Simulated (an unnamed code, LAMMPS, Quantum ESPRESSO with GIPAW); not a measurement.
# Separating shift and quadrupolar coupling in 27Al MQMAS of a model aluminosilicate glass

The model is an aluminosilicate glass of 41 atoms, Si4Al6Sr7O24, relaxed by DFT; shifts by GIPAW (PBE, against aqueous Al3+), field gradients by PAW. The triple-quantum MAS spectrum is simulated at 20 T (222.1 MHz, spin 5/2), sheared, with both axes in ppm so that δ_F1 = δ_iso − (10/17) δ_QIS and the centre of gravity δ_F2 = δ_iso + δ_QIS.

```csv
ridge,atoms,δ_F1 (ppm),δ_F2 (ppm)
1,1,84.93,77.56
2,1,79.95,69.91
3,1,79.95,65.15
4,1,69.57,50.93
5,1,68.25,57.33
6,1,59.41,42.35
```

Q: What are the isotropic shift and the quadrupolar product behind each ridge?

δ_iso = (17 δ_F1 + 10 δ_F2) / 27 and δ_QIS = (17/27)(δ_F2 − δ_F1) = −6000 (P_Q/ν0)² ppm, with P_Q = |C_Q| (1 + η²/3)^½.

```csv
ridge,δ_iso (ppm),P_Q (MHz),surroundings in the model,mean bond (Å),bridge angle (°)
1,82.2,6.17,Al[4],1.767,135
2,76.2,7.21,Al[4],1.763,147
3,74.5,8.75,Al[4],1.799,136
4,62.7,9.82,Al[4],1.774,144
5,64.2,7.52,Al[4],1.802,138
6,53.1,9.40,Al[4],1.802,153
```

The last columns come from the model and can't be read from the spectrum alone. Sites with P_Q over about 8 MHz are hard to excite and would be weak in a measured spectrum. The shares of structural units belong to this one small cell, cooled at 20 K/ps, and are not those of a real glass; strain and the lack of motion tend to raise C_Q of tetrahedral and modifier sites. Non-bridging oxygen on aluminium is rare in real glasses unless modifiers are in large excess, and a fast quench makes more of it. In tests on four oxide crystals this set-up gave field gradients 4 to 9 % above those of a second PAW code at oxygen, and 6 % below at Al in corundum. The response used a single k-point, (¼, ¼, ¼). In tests on three oxide cells of about 25 atoms that left errors of 1 to 3.5 ppm on Si and Al, under 1 ppm on B, Li and H and 5 to 12 ppm on O (r.m.s., against a shifted 2×2×2 mesh); other nuclei were not tested. Spans missed by up to 10 ppm on Si and Al and by tens of ppm on O, so none are given for anions. The reference line of 27Al has a scatter of 4.0 ppm.

Wall times in the study that this comes from, which may hold more runs than are used here (PBE, Sr7Al6Si4O24, 41 atoms), on shared hosts:

| program | run | k-mesh | cutoff | hardware | wall time |
| --- | --- | --- | --- | --- | --- |
| unnamed code | SCF and fields at the nuclei | 2×2×2 | 420 eV | 4 threads of Arm Neoverse V1 | 32 s |

Each time is that of one step. Some steps read the files of earlier runs, which need not all be listed here.

[Logs are printed without paths, hosts, clocks, repeated set-up lines and the standing remarks that a program may print on its own settings, such as how far it seeks lower states.]

[Hosts, paths, dates, database ids (printed as entryN), source tags and the programs' standing remarks are cut or masked in the printed files.]

[Where a shifted k mesh is named, it is that of the shielding runs; field gradients and relaxations by the unnamed code can have run on the unshifted mesh.]

[This study's Quantum ESPRESSO runs used a patched development version (8.0dev).]
